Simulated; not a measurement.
## honeycomb SnTe bilayer, like faces together: dipole of the cell against applied field, fitted and tested on a withheld row

System: honeycomb SnTe bilayer, like faces together, 2 Te and 2 Sn in the cell. Cell as run: a = 4.228, b = 4.228, c = 24.204 Å, angles 90.0, 90.0, 120.0°, 4 atoms. From the study “Honeycomb SnTe bilayer (like faces together) in a perpendicular field”.

Method: plane-wave DFT, PBE-D3(BJ), built-in PAW; response to a field along the normal, atoms held. The program's warnings: xc potential rough in thin density. Semilocal functionals give gaps that are too small, and excitons are not included.

The table, with one value held back:

| applied field (V/Å) | dipole of the cell (e·Å) |
| --- | --- |
| -0.25 | -0.1953 |
| -0.03 | -0.0336 |
| 0 | -0.0116 |
| 0.03 | 0.0104 |
| 0.15 | ? |
| 0.25 | 0.1720 |

Q: Choose a law, fit it, and give the withheld dipole of the cell (applied field = 0.15 V/Å).

**Law.** In a weak field the induced dipole is proportional to the field, so the points should lie on a straight line whose intercept is the permanent dipole. In symbols, p = c0 + c1 F, with dipole of the cell in e·Å.

**Fit.** Least squares on 5 rows: the means are 0 for F and -0.01162 for the value; the sums about the means are Sxx = 0.1268 and Sxy = 0.093145. So c1 = Sxy/Sxx = 0.734582 and c0 = -0.01162 − c1 × 0 = -0.01162.

| applied field (V/Å) | computed | fit | computed − fit |
| --- | --- | --- | --- |
| -0.25 | -0.1953 | -0.19527 | -0.00003 |
| -0.03 | -0.0336 | -0.03366 | 0.00006 |
| 0 | -0.0116 | -0.01162 | 0.00002 |
| 0.03 | 0.0104 | 0.01042 | -0.00002 |
| 0.25 | 0.1720 | 0.17203 | -0.00003 |

The slope, 0.735 e Å²/V, is the response of the cell; times 14.40 eV Å it is a polarisability volume α of 10.6 Å³. Over the cell's area of 15.48 Å², 4πα/A = 8.59 Å, which in a slab model is d (1 − 1/ε).

**Prediction.** At applied field = 0.15 V/Å the law predicts 0.09857 e·Å. The computed value is 0.0986 e·Å, within one unit of its last digit of the prediction. The row lies between fitted rows, so this is an interpolation. The miss is of the size of the rounding of the printed values.

Wall times in the study that this comes from, which may hold more runs than are used here (PBE-D3(BJ), SnTe, 4 atoms, k-mesh 12×12×1, cutoff 420 eV), all on 4 threads of AMD EPYC 9R45 (Zen 5), shared host:

| run | runs | wall time |
| --- | --- | --- |
| SCF, bands and DOS | 2 | 10 to 11 s each |
| SCF and bands | 4 | 5.7 to 5.9 s each |

[Hosts, paths, dates, database ids (printed as entryN), source tags and the programs' standing remarks are cut or masked in the printed files.]

[Maps of the electrostatic potential energy from the program leave out the sawtooth potential of an applied field or a dipole correction, so their vacuum need not be flat; planar profiles and work functions include it.]
